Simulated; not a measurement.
# BiBr3 monolayer in a perpendicular field

Wanted: the out-of-plane response of the BiBr3 monolayer. A positive field points along +c.

Main program and level: unnamed code; plane-wave DFT, PBEsol-D3(BJ), built-in PAW, in the first sound run; inputs show where later runs differ.

## Step 1: Starting point

The cell holds 8 atoms: 6 Br and 2 Bi. Its edges and angles: a = 6.641 Å, b = 6.641 Å, c = 37.028 Å, α = 90.0°, β = 90.0°, γ = 120.0°. Vacuum lies along c.

## Step 2: Relaxation

The starting cell is a guess, so the in-plane lattice and the atoms are relaxed first, with the slab cut off from its images along the normal.

input.yaml

```yaml
crystal:
  lattice:
    - [6.641, 0.0, 0.0]
    - [-3.3205, 5.7512747065, 0.0]
    - [0.0, 0.0, 37.0282960015]
  atoms:
    - { symbol: Br, position: [0.64, 0.0, 0.4591083532] }
    - { symbol: Br, position: [0.0, 0.64, 0.4591083532] }
    - { symbol: Br, position: [0.36, 0.36, 0.4591083532] }
    - { symbol: Bi, position: [0.3333333333, 0.6666666667, 0.5] }
    - { symbol: Bi, position: [0.6666666667, 0.3333333333, 0.5] }
    - { symbol: Br, position: [0.36, 0.0, 0.5408916468] }
    - { symbol: Br, position: [0.0, 0.36, 0.5408916468] }
    - { symbol: Br, position: [0.64, 0.64, 0.5408916468] }
  periodic: [true, true, false]
kpoints:
  mp_grid: { grid: [6, 6, 1] }
hamiltonian:
  xc: pbesol
  dispersion: d3bj
scf:
  occupations: { method: fermi_dirac, width: 0.05 }
  convergence: { dr2_threshold: 1.0e-09 }
relax:
  f_tol: 0.004
  max_steps: 90
  cell: {}
output:
  write_potential: true
  write_density: true
  volumetric_format: npy
```

On the command line:

```sh
$ dft run input.yaml --threads 4 --pin off --max-ram 12288MiB --backend cpu --events-out ev --progress --plain --runs-dir out
```

Numbers of over 12 decimals in the logs are rounded to 6 here.

Output:

```text
Warning: relax.cell: scf.convergence.dr2_threshold = 1e-9 eV is looser than the 4.7131878842e-10 eV advised for a relaxation that steers and ends on the stress (1e-10 eV for each atom of the cell: 8, times the square of relax.cell.stress_2d_tol = 0.05 N/m over 13.0 Å (the atoms' height at the walk's start and 5 Å past either face), 3.838e-2 GPa, over a crystal's default 0.05). What an SCF threshold leaves in a stress goes as its square root, and in the free energy as the threshold itself, and one threshold admits the most on a small cell: [figures from the program's tests cut] Set scf.convergence.dr2_threshold to 4.7131878842e-10 eV or tighter. [rest of the remark cut]
Engine: dft, x86_64-unknown-linux-gnu
Pseudopotentials: kind: paw
Pseudopotential: Br, paw, valence charge 7, recommended cutoff 420 eV (normal), Br.paw
Pseudopotential: Bi, paw, valence charge 15, recommended cutoff 420 eV (normal), Bi.paw
Functional definition: PBEsol
  exchange = pbesol_x
  correlation = pbesol_c
Crystal: 8 atoms, lattice volume = 1414.267 Å³
Basis set: ecut = 420 eV, 27591 PW (Γ), exchange–correlation on 90×90×500 points (8 copies of the dense FFT grid, shifted against one another)
Bands: 44, of which v1, the nominal top of the filled ones, is band 36 counted from 1 (35 counted from 0)
Symmetry: 12 space group operations
Space group: P-31m (ITA 162), of the structure as read, at distance tolerance 1.1e-4 Å
k-points: 7 of 36
Non-local potential: Br, projectors of the file, l = 0: 2, l = 1: 2, l = 2: 2
Non-local potential: Bi, projectors of the file, l = 0: 2, l = 1: 2, l = 2: 2, l = 3: 2
PAW form: soft (Blöchl's): semilocal exchange-correlation on the pseudo side does not see the compensation charge
PAW frozen core: Br, regenerated for the run's functional, and the local potential with it (the file was generated under x = pbe(κ = 0.804, μ = 0.219515), c = pbe(β = 0.066725))
PAW frozen core: Bi, regenerated for the run's functional, and the local potential with it (the file was generated under x = pbe(κ = 0.804, μ = 0.219515), c = pbe(β = 0.066725))
PAW one-centre angular grid: Br, 110 points (default); XC on 64 Gauss nodes
PAW one-centre angular grid: Bi, 590 points (default); XC on 64 Gauss nodes
Initial density: superposition of atomic densities (neutral atoms: chi_scale 0, normalization atom), corrected by the library's trained network
Initial wavefunctions: pseudopotential atomic-orbital guess
Functional: x = pbesol(κ = 0.804, μ = 0.123457), c = pbesol(β = 0.046)
SCF iter   1: F=—  HF=-40906.923574 eV  |F-HF|=—  |Δ(HF+E_count)|=         —  Δρ=1.35e-3  dr2=6.22e-2  ethr=1.77e-3  ⟨swp⟩=22.1  Hψ=2479  notcnv=0
preconditioner: auto → Resta (q_TF=auto, 1.661 Å⁻¹)  ε∞=1.4  [insulator: Δε(μ)=2.963 eV  Ē_g=10.687 eV  σ=0.050 eV  W_gap=1.00  n_scr=108 (ndim 8)  ℏωp=7.1 eV  f_vac=0.806  D(μ)=0.00/eV (n_scr^D=0)  ε∞_Penn≈1.4  vacuum switching on, ρ_ref=8.3e-3 e/Å³]
SCF iter   2: F=—  HF=-40906.911725 eV  |F-HF|=—  |Δ(HF+E_count)|=   1.18e-2  Δρ=5.55e-4  dr2=5.14e-3  ethr=8.64e-5  ⟨swp⟩=4.0  Hψ=707  notcnv=0  defer=17
SCF iter   3: F=—  HF=-40906.911619 eV  |F-HF|=—  |Δ(HF+E_count)|=   1.06e-4  Δρ=2.58e-4  dr2=9.09e-4  ethr=7.14e-6  ⟨swp⟩=2.9  Hψ=580  notcnv=0  defer=17
SCF iter   4: F=—  HF=-40906.911862 eV  |F-HF|=—  |Δ(HF+E_count)|=   2.43e-4  Δρ=1.22e-4  dr2=2.18e-4  ethr=1.26e-6  ⟨swp⟩=2.6  Hψ=534  notcnv=0  defer=17
SCF iter   5: F=—  HF=-40906.911923 eV  |F-HF|=—  |Δ(HF+E_count)|=   6.10e-5  Δρ=2.71e-5  dr2=1.05e-5  ethr=3.03e-7  ⟨swp⟩=2.6  Hψ=468  notcnv=0  defer=17
SCF iter   6: F=—  HF=-40906.911940 eV  |F-HF|=—  |Δ(HF+E_count)|=   1.62e-5  Δρ=4.35e-6  dr2=3.61e-7  ethr=1.46e-8  ⟨swp⟩=2.4  Hψ=618  notcnv=0  defer=17
SCF iter   7: F=—  HF=-40906.911674 eV  |F-HF|=—  |Δ(HF+E_count)|=   2.66e-4  Δρ=7.32e-7  dr2=1.65e-8  ethr=5.02e-10  ⟨swp⟩=3.1  Hψ=642  notcnv=0  defer=17
SCF iter   8: F=-40906.911674 eV  HF=-40906.911674 eV  |F-HF|=2.12e-9  |Δ(HF+E_count)|=   5.16e-9  Δρ=2.12e-7  dr2=8.58e-10  ethr=1.39e-12  ⟨swp⟩=10.3  Hψ=3050  notcnv=0
SCF 1 converged in 8 iterations: F = -40906.911674 eV  dr2 = 8.58e-10
  greatest PAW one-centre occupation: 0.991 electrons in one spin orbital (limit 2), on the Bi atom at site 4 (counted from 0), in its partial waves of l = 2
relax step   1: F+E_penalty+E_count = -40906.91167357 eV  Δ(F+E_penalty+E_count) = +0.000e0 eV  max|allowed force component| = 2.645e0 eV/Å  Δτ_max = 0.0000 Å  P = +10.018 N/m  Ω = 1414.267 Å³  fix = [c, alpha, beta]  reactions: c +0.000 N/m  (8 SCF iters, accepted)
Crystal: 8 atoms, lattice volume = 1447.055 Å³
Basis set: ecut = 420 eV, 28287 PW (Γ), exchange–correlation on 90×90×500 points (8 copies of the dense FFT grid, shifted against one another)
Initial density: handed on by an earlier stage of this run
Initial wavefunctions: those handed on with the density
iter 1 solved again at ethr=4.47e-4 eV; its pass at ethr=3.10e-3 eV (dr2=3.22e-1 eV) is discarded
SCF iter   1: F=—  HF=-40909.558753 eV  |F-HF|=—  |Δ(HF+E_count)|=         —  Δρ=2.65e-3  dr2=3.20e-1  ethr=4.47e-4  ⟨swp⟩=2.4  Hψ=2044  notcnv=0  defer=1
preconditioner: auto → Resta (q_TF=auto, 1.655 Å⁻¹)  ε∞=1.5  [insulator: Δε(μ)=3.195 eV  Ē_g=9.996 eV  σ=0.050 eV  W_gap=1.00  n_scr=108 (ndim 8)  ℏωp=7.0 eV  f_vac=0.799  D(μ)=0.00/eV (n_scr^D=0)  ε∞_Penn≈1.5  vacuum switching on, ρ_ref=7.2e-3 e/Å³]
SCF iter   2: F=—  HF=-40909.480393 eV  |F-HF|=—  |Δ(HF+E_count)|=   7.84e-2  Δρ=1.21e-3  dr2=5.00e-2  ethr=4.45e-4  ⟨swp⟩=4.1  Hψ=561  notcnv=0
SCF iter   3: F=—  HF=-40909.469507 eV  |F-HF|=—  |Δ(HF+E_count)|=   1.09e-2  Δρ=6.16e-4  dr2=4.64e-3  ethr=6.95e-5  ⟨swp⟩=2.9  Hψ=551  notcnv=0
SCF iter   4: F=—  HF=-40909.468621 eV  |F-HF|=—  |Δ(HF+E_count)|=   8.86e-4  Δρ=1.25e-4  dr2=2.23e-4  ethr=6.44e-6  ⟨swp⟩=2.7  Hψ=593  notcnv=0  defer=1
SCF iter   5: F=—  HF=-40909.468612 eV  |F-HF|=—  |Δ(HF+E_count)|=   9.59e-6  Δρ=3.30e-5  dr2=1.20e-5  ethr=3.10e-7  ⟨swp⟩=3.3  Hψ=653  notcnv=0  defer=1
SCF iter   6: F=—  HF=-40909.468655 eV  |F-HF|=—  |Δ(HF+E_count)|=   4.31e-5  Δρ=7.49e-6  dr2=7.32e-7  ethr=1.67e-8  ⟨swp⟩=2.7  Hψ=623  notcnv=0  defer=1
SCF iter   7: F=—  HF=-40909.468353 eV  |F-HF|=—  |Δ(HF+E_count)|=   3.01e-4  Δρ=1.61e-6  dr2=4.06e-8  ethr=1.02e-9  ⟨swp⟩=2.7  Hψ=542  notcnv=0  defer=1
SCF iter   8: F=—  HF=-40909.468353 eV  |F-HF|=—  |Δ(HF+E_count)|=   3.45e-8  Δρ=3.44e-7  dr2=1.72e-9  ethr=5.65e-11  ⟨swp⟩=3.3  Hψ=640  notcnv=0  defer=1
SCF iter   9: F=-40909.468353 eV  HF=-40909.468353 eV  |F-HF|=1.31e-10  |Δ(HF+E_count)|=   3.11e-9  Δρ=1.01e-7  dr2=1.59e-10  ethr=1.39e-12  ⟨swp⟩=10.7  Hψ=2416  notcnv=0
[...]
relax step   3: F+E_penalty+E_count = -40909.75123289 eV  Δ(F+E_penalty+E_count) = -2.829e-1 eV  max|allowed force component| = 1.538e-1 eV/Å  Δτ_max = 0.1013 Å  P = +0.974 N/m  Ω = 1492.466 Å³  energy of the carried Pulay correction = -2.376e-3 eV  fix = [c, alpha, beta]  reactions: c +0.000 N/m  (8 SCF iters, accepted)
[...]
relax step   4: F+E_penalty+E_count = -40909.79296118 eV  Δ(F+E_penalty+E_count) = -4.173e-2 eV  max|allowed force component| = 4.410e-3 eV/Å  Δτ_max = 0.0381 Å  P = +0.259 N/m  Ω = 1533.272 Å³  energy of the carried Pulay correction = -3.566e-3 eV  fix = [c, alpha, beta]  reactions: c +0.000 N/m  (8 SCF iters, accepted)
[...]
relax step   5: F+E_penalty+E_count = -40909.80013726 eV  Δ(F+E_penalty+E_count) = -7.176e-3 eV  max|allowed force component| = 2.834e-2 eV/Å  Δτ_max = 0.0179 Å  P = +0.019 N/m  Ω = 1559.771 Å³  energy of the carried Pulay correction = -4.322e-3 eV  fix = [c, alpha, beta]  reactions: c +0.000 N/m  (7 SCF iters, accepted)
[...]
relax step   6: F+E_penalty+E_count = -40909.80164879 eV  Δ(F+E_penalty+E_count) = -1.512e-3 eV  max|allowed force component| = 1.488e-2 eV/Å  Δτ_max = 0.0190 Å  P = +0.045 N/m  Ω = 1575.688 Å³  energy of the carried Pulay correction = -4.769e-3 eV  fix = [c, alpha, beta]  reactions: c +0.000 N/m  (7 SCF iters, accepted)
[...]
relax step   7: F+E_penalty+E_count = -40909.80176538 eV  Δ(F+E_penalty+E_count) = -1.166e-4 eV  max|allowed force component| = 1.011e-3 eV/Å  Δτ_max = 0.0031 Å  P = +0.003 N/m  Ω = 1577.144 Å³  energy of the carried Pulay correction = -4.810e-3 eV  fix = [c, alpha, beta]  reactions: c +0.000 N/m  (6 SCF iters, accepted)
Basis set: ecut = 420 eV, 30753 PW (Γ), exchange–correlation on 96×96×500 points (8 copies of the dense FFT grid, shifted against one another)
Initial wavefunctions: pseudopotential atomic-orbital guess (no wavefunctions were taken with the density)
iter 1 solved again at ethr=1.86e-6 eV; its pass at ethr=3.10e-3 eV (dr2=1.34e-3 eV) is discarded
SCF iter   1: F=—  HF=-40909.791191 eV  |F-HF|=—  |Δ(HF+E_count)|=         —  Δρ=1.77e-4  dr2=1.52e-5  ethr=1.86e-6  ⟨swp⟩=4.9  Hψ=3191  notcnv=0
preconditioner: auto → Resta (q_TF=auto, 1.631 Å⁻¹)  ε∞=1.5  [insulator: Δε(μ)=2.939 eV  Ē_g=9.525 eV  σ=0.050 eV  W_gap=1.00  n_scr=108 (ndim 8)  ℏωp=6.7 eV  f_vac=0.801  D(μ)=0.00/eV (n_scr^D=0)  ε∞_Penn≈1.5  vacuum switching on, ρ_ref=6.6e-3 e/Å³]
SCF iter   2: F=—  HF=-40909.800353 eV  |F-HF|=—  |Δ(HF+E_count)|=   9.16e-3  Δρ=8.87e-5  dr2=3.78e-6  ethr=2.11e-8  ⟨swp⟩=3.4  Hψ=825  notcnv=0
SCF iter   3: F=—  HF=-40909.804502 eV  |F-HF|=—  |Δ(HF+E_count)|=   4.15e-3  Δρ=1.50e-5  dr2=1.29e-6  ethr=5.25e-9  ⟨swp⟩=2.3  Hψ=535  notcnv=0
SCF iter   4: F=—  HF=-40909.804704 eV  |F-HF|=—  |Δ(HF+E_count)|=   2.02e-4  Δρ=3.46e-6  dr2=4.83e-8  ethr=1.79e-9  ⟨swp⟩=3.0  Hψ=530  notcnv=0
SCF iter   5: F=—  HF=-40909.804728 eV  |F-HF|=—  |Δ(HF+E_count)|=   2.43e-5  Δρ=5.04e-7  dr2=2.34e-9  ethr=6.71e-11  ⟨swp⟩=3.0  Hψ=613  notcnv=0
SCF iter   6: F=-40909.804729 eV  HF=-40909.804729 eV  |F-HF|=5.25e-8  |Δ(HF+E_count)|=   8.48e-7  Δρ=1.22e-7  dr2=3.68e-10  ethr=1.39e-12  ⟨swp⟩=24.0  Hψ=2713  notcnv=0
SCF 8 converged in 6 iterations: F = -40909.804729 eV  dr2 = 3.68e-10
relax step   8: F+E_penalty+E_count = -40909.80472893 eV  Δ(F+E_penalty+E_count) = -2.964e-3 eV  max|allowed force component| = 1.059e-3 eV/Å  Δτ_max = 0.0000 Å  P = -0.004 N/m  Ω = 1577.144 Å³  fix = [c, alpha, beta]  reactions: c -0.000 N/m  stress off target by 3.84e-3 N/m on what of the cell is left free  SCF on the basis re-selected at this cell (its energy is not comparable with the rows above)  (6 SCF iters)
basis re-selected at this cell: Δ(F+E_penalty+E_count) = -2.964e-3 eV, ΔP = -0.006 N/m vs the last step (what re-selecting the basis moved, of the pressure what is left beyond the Pulay correction that the steps carried, after the strain that the cell walked since its last selection, with what the two solves' SCF thresholds leave and, on support functions, any second-order correction that the steps lacked; it is no measure of the basis error at this ecutwfc). The dense FFT grid was sized anew with the basis: this SCF ran on 48×48×250 points, the steps before it on 45×45×250, so part of this shift can come from that change (see relax.cell in the input reference). [rest of the remark cut]
WARN: The output density's exchange-correlation potential varies sharply where the density is thin. Do not read a vacuum level from v_tot or v_xc, or from such a field of the output density. On a cell that repeats whose density bears no net charge and no dipole along the vacuum's axis use v_es (v_loc + v_h of the components); under efield.dipole_correction with no amplitude use v_es + v_field, which holds any externa [...]
SCF converged after 6 iterations
Free energy (F): -40909.804729 eV
Harris-Foulkes:  -40909.804729 eV  (|F-HF|=5.25e-8)
Internal energy: -40909.804729 eV  (E = F + TS)
E sigma→0 (E₀):  -40909.804729 eV
Fermi energy:    -5.521287 eV
--- Per-component energies (eV) ---
  E_band       = -1201.953390
  E_kinetic    = 1399.455390
  E_local      = -89583.225552  (includes V_loc(G=0)·N_el)
  E_nonlocal   = 1553.487051
  E_hartree    = 43490.723155
  E_xc         = -1868.448525
  E_vxc        = -908.987405  (∫ρ·V_xc dr)
  E_paw        = -34235.377047  (= ΣΔE_a)
  E_vpaw       = -644.127835  (= ΣTr[D̂ρ^β])
  E_aug_tail   = -0.000924  (compensation charges beyond the density's cutoff)
  E_ewald      = 38334.078265
  E_disp       = -1.229668  (pairwise vdW)
  E_core_change = 0.733126  (= ΣΔE_core)
  E_smearing   = -0.000000  (= −TS)
  E_closure    = -0.000000  (closes the sum)
  Σ components = -40909.804729   (vs F -40909.804729, Δ=0.00e0)
--- Forces (eV/Å), atoms counted from 1 ---
  atom   1  Br    -0.00105919     0.00000000    -0.00064254
  atom   2  Br     0.00052959    -0.00091728    -0.00064254
  atom   3  Br     0.00052959     0.00091728    -0.00064254
  atom   4  Bi    -0.00000000     0.00000000    -0.00000000
  atom   5  Bi     0.00000000    -0.00000000     0.00000000
  atom   6  Br     0.00105919    -0.00000000     0.00064254
  atom   7  Br    -0.00052959     0.00091728     0.00064254
  atom   8  Br    -0.00052959    -0.00091728     0.00064254
  max |Σ_I F_I| component: 6.18e-18 eV/Å
--- 2D stress c σ (N/m, compression-positive) ---
       -0.003837      -0.000000      -0.000000
       -0.000000      -0.003837      -0.000000
       -0.000000      -0.000000      -0.000000
  P = ½ c Tr σ = -0.0038 N/m
--- Band table (eV; the first three rows and the last of 7) ---
  k-point 0: bands = [... 32 lower, -7.5063, -7.5063, -7.2916, -7.2497, -4.1213, -3.3404, -3.3404, -2.9788, ... 4 higher]
  k-point 1: bands = [... 32 lower, -7.5612, -7.5469, -7.2000, -7.1124, -3.9085, -3.3889, -3.3111, -3.0327, ... 4 higher]
  k-point 2: bands = [... 32 lower, -7.6888, -7.6038, -7.2130, -7.0600, -3.6662, -3.3593, -3.3492, -2.9888, ... 4 higher]
  k-point 6: bands = [... 32 lower, -7.5179, -7.5179, -7.3000, -7.3000, -3.6745, -3.6745, -3.3890, -2.9022, ... 4 higher]
--- Relaxed structure (7 steps of the walk, 7 accepted, 1 SCFs on fresh bases) ---
  F+E_penalty+E_count = -40909.80472893 eV   max|allowed force component| = 1.059e-3 eV/Å   (the final SCF, on the basis selected at the relaxed cell)
  cell:  # Å, volume = 1577.1441 Å³
    - [7.012995, 0, 0]
    - [-3.506497, 6.073432, 0]
    - [0, 0, 37.0282960015]
  atoms:
    - { symbol: Br, position: [0.661080, -2.6392115121191053e-19, 0.454956] }
    - { symbol: Br, position: [1.1102230246251565e-16, 0.661080, 0.454956] }
    - { symbol: Br, position: [0.338920, 0.338920, 0.454956] }
    - { symbol: Bi, position: [0.333333, 0.666667, 0.5] }
    - { symbol: Bi, position: [0.666667, 0.333333, 0.5] }
    - { symbol: Br, position: [0.338920, -2.639211512119113e-19, 0.545044] }
    - { symbol: Br, position: [0, 0.338920, 0.545044] }
    - { symbol: Br, position: [0.661080, 0.661080, 0.545044] }
```

Wall time 38 s (4 threads of AMD EPYC 9R14 (Zen 4), shared host); peak memory 2.4 GiB; 2.4 min of CPU time.

The steps of the relaxation:

```
step  energy less that of the first step (eV)  largest force component (eV/Å)  volume (Å³)
   1                                   0.0000                          2.6448      1414.27
   2                                  -2.5567                          0.6059      1447.05
   3                                  -2.8396                          0.1538      1492.47
   4                                  -2.8813                          0.0044      1533.27
   5                                  -2.8885                          0.0283      1559.77
   6                                  -2.8900                          0.0149      1575.69
   7                                  -2.8901                          0.0010      1577.14
  8*                                  -2.8931                          0.0011      1577.14
```

Relaxation steps marked * repeat the geometry before them on a plane-wave basis chosen anew for their cell, so energy and pressure can jump there.

Forces are held to the 12 operations that the run works with; a distortion that breaks them can't arise in this run.

```
cell as run  before  after  change
      a (Å)   6.641  7.013  +5.6 %
      b (Å)   6.641  7.013  +5.6 %
```

The atoms that moved most (Å, along periodic axes as changes of fractional coordinates times the final cell, across vacuum about the mean position):

| atom | dx | dy | dz | length |
| --- | --- | --- | --- | --- |
| Br8 | 0.074 | 0.128 | 0.154 | 0.213 |
| Br7 | 0.074 | -0.128 | 0.154 | 0.213 |
| Br6 | -0.148 | 0.000 | 0.154 | 0.213 |
| Br2 | -0.074 | 0.128 | -0.154 | 0.213 |
| Br1 | 0.148 | 0.000 | -0.154 | 0.213 |
| Br3 | -0.074 | -0.128 | -0.154 | 0.213 |

Numbers from this step:

- gap on the k-mesh: 2.939 eV

The lattice constant a goes from 6.641 to 7.013 Å.

(Part 1 of 4 ends here.)

[Logs are printed without paths, hosts, clocks, repeated set-up lines and the standing remarks that a program may print on its own settings, such as how far it seeks lower states.]

[Hosts, paths, dates, database ids (printed as entryN), source tags and the programs' standing remarks are cut or masked in the printed files.]

[Maps of the electrostatic potential energy from the program leave out the sawtooth potential of an applied field or a dipole correction, so their vacuum need not be flat; planar profiles and work functions include it.]
